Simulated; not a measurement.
# Gaps of armchair GaN nanoribbons against width

Does the gap fall smoothly with the number N of dimer lines, or in families?

How it was computed: unnamed code, plane waves with PAW datasets, Fermi-Dirac smearing of 0.05 eV, hydrogen on the edges, 7 Å of vacuum, atoms and period relaxed under PBE; other functionals at the PBE geometry.

The runs side by side:

```
 N  family  period (Å)  gap PBE (eV)  r2SCAN
 3      3p        5.59          3.64    4.16
 4    3p+1        5.58          3.23    3.72
 5    3p+2        5.57          2.91       -
 6      3p        5.57          2.75       -
 7    3p+1        5.57          2.62    3.08
 8    3p+2        5.57          2.50       -
 9      3p        5.57          2.44       -
10    3p+1        5.57          2.38       -
```

**Answer.** The PBE gap runs from 2.38 eV (N = 10) to 3.64 eV (N = 3). In the family 3p it goes from 3.64 eV at N = 3 to 2.44 eV at N = 9. In the family 3p+1 it goes from 3.23 eV at N = 4 to 2.38 eV at N = 10. In the family 3p+2 it goes from 2.91 eV at N = 5 to 2.50 eV at N = 8. The two unlike sites open a gap in the parent sheet, so no family closes; the order 3p+1 > 3p > 3p+2 of graphene ribbons shows in 0 of 2 complete triples.

Caveats: These are Kohn-Sham gaps of free ribbons; quasiparticle gaps are larger as a rule. No spin and no spin-orbit coupling. Runs on some systems are kept out of this data set and are not in the table, so it may lack members of the series.

Wall times in the study that this comes from, which may hold more runs than are used here, on shared hosts:

| run | level | formula | atoms | k-mesh | cutoff | hardware | runs | wall time |
| --- | --- | --- | --- | --- | --- | --- | --- | --- |
| cell relaxation | PBE | Ga3H4N3 | 10 | 1×1×15 | 420 eV | 4 threads of Intel Xeon Platinum 8488C (Sapphire Rapids) | 1 | 18 s |
| SCF, transmission, bands and DOS | PBE | Ga3H4N3 | 10 | 1×1×15 | 420 eV | 4 threads of Intel Xeon Platinum 8488C (Sapphire Rapids) | 1 | 2.1 min |
| SCF and bands | r2SCAN | Ga3H4N3 | 10 | 1×1×11 | 500 eV | 4 threads of Intel Xeon Platinum 8488C (Sapphire Rapids) | 1 | 18 s |
| cell relaxation | PBE | GaHN | 12 | 1×1×15 | 420 eV | 8 threads of Intel Xeon Platinum 8488C (Sapphire Rapids) | 1 | 11 s |
| SCF, transmission, bands and DOS | PBE | GaHN | 12 | 1×1×15 | 420 eV | 8 threads of Intel Xeon Platinum 8488C (Sapphire Rapids) | 1 | 1.8 min |
| SCF and bands | r2SCAN | GaHN | 12 | 1×1×11 | 500 eV | 8 threads of Intel Xeon Platinum 8488C (Sapphire Rapids) | 1 | 13 s |
| cell relaxation | PBE | various | 14 to 24 | 1×1×15 | 420 eV | 4 threads of Arm Neoverse V1 | 4 | 35 s to 2.2 min each |
| SCF, bands and DOS | PBE | various | 14 to 24 | 1×1×15 | 420 eV | 4 threads of Arm Neoverse V1 | 4 | 61 s to 5 min each |
| cell relaxation | PBE | Ga7H4N7 | 18 | 1×1×15 | 420 eV | 8 threads of Arm Neoverse V2 | 1 | 35 s |
| SCF, transmission, bands and DOS | PBE | Ga7H4N7 | 18 | 1×1×15 | 420 eV | 8 threads of Arm Neoverse V2 | 1 | 9.3 min |
| SCF and bands | r2SCAN | Ga7H4N7 | 18 | 1×1×11 | 500 eV | 8 threads of Arm Neoverse V2 | 1 | 53 s |
| cell relaxation | PBE | Ga9H4N9 | 22 | 1×1×15 | 420 eV | 4 threads of Arm Neoverse V2 | 1 | 86 s |
| SCF, bands and DOS | PBE | Ga9H4N9 | 22 | 1×1×15 | 420 eV | 4 threads of Arm Neoverse V2 | 1 | 3 min |

[Logs are printed without paths, hosts, clocks, repeated set-up lines and the standing remarks that a program may print on its own settings, such as how far it seeks lower states.]
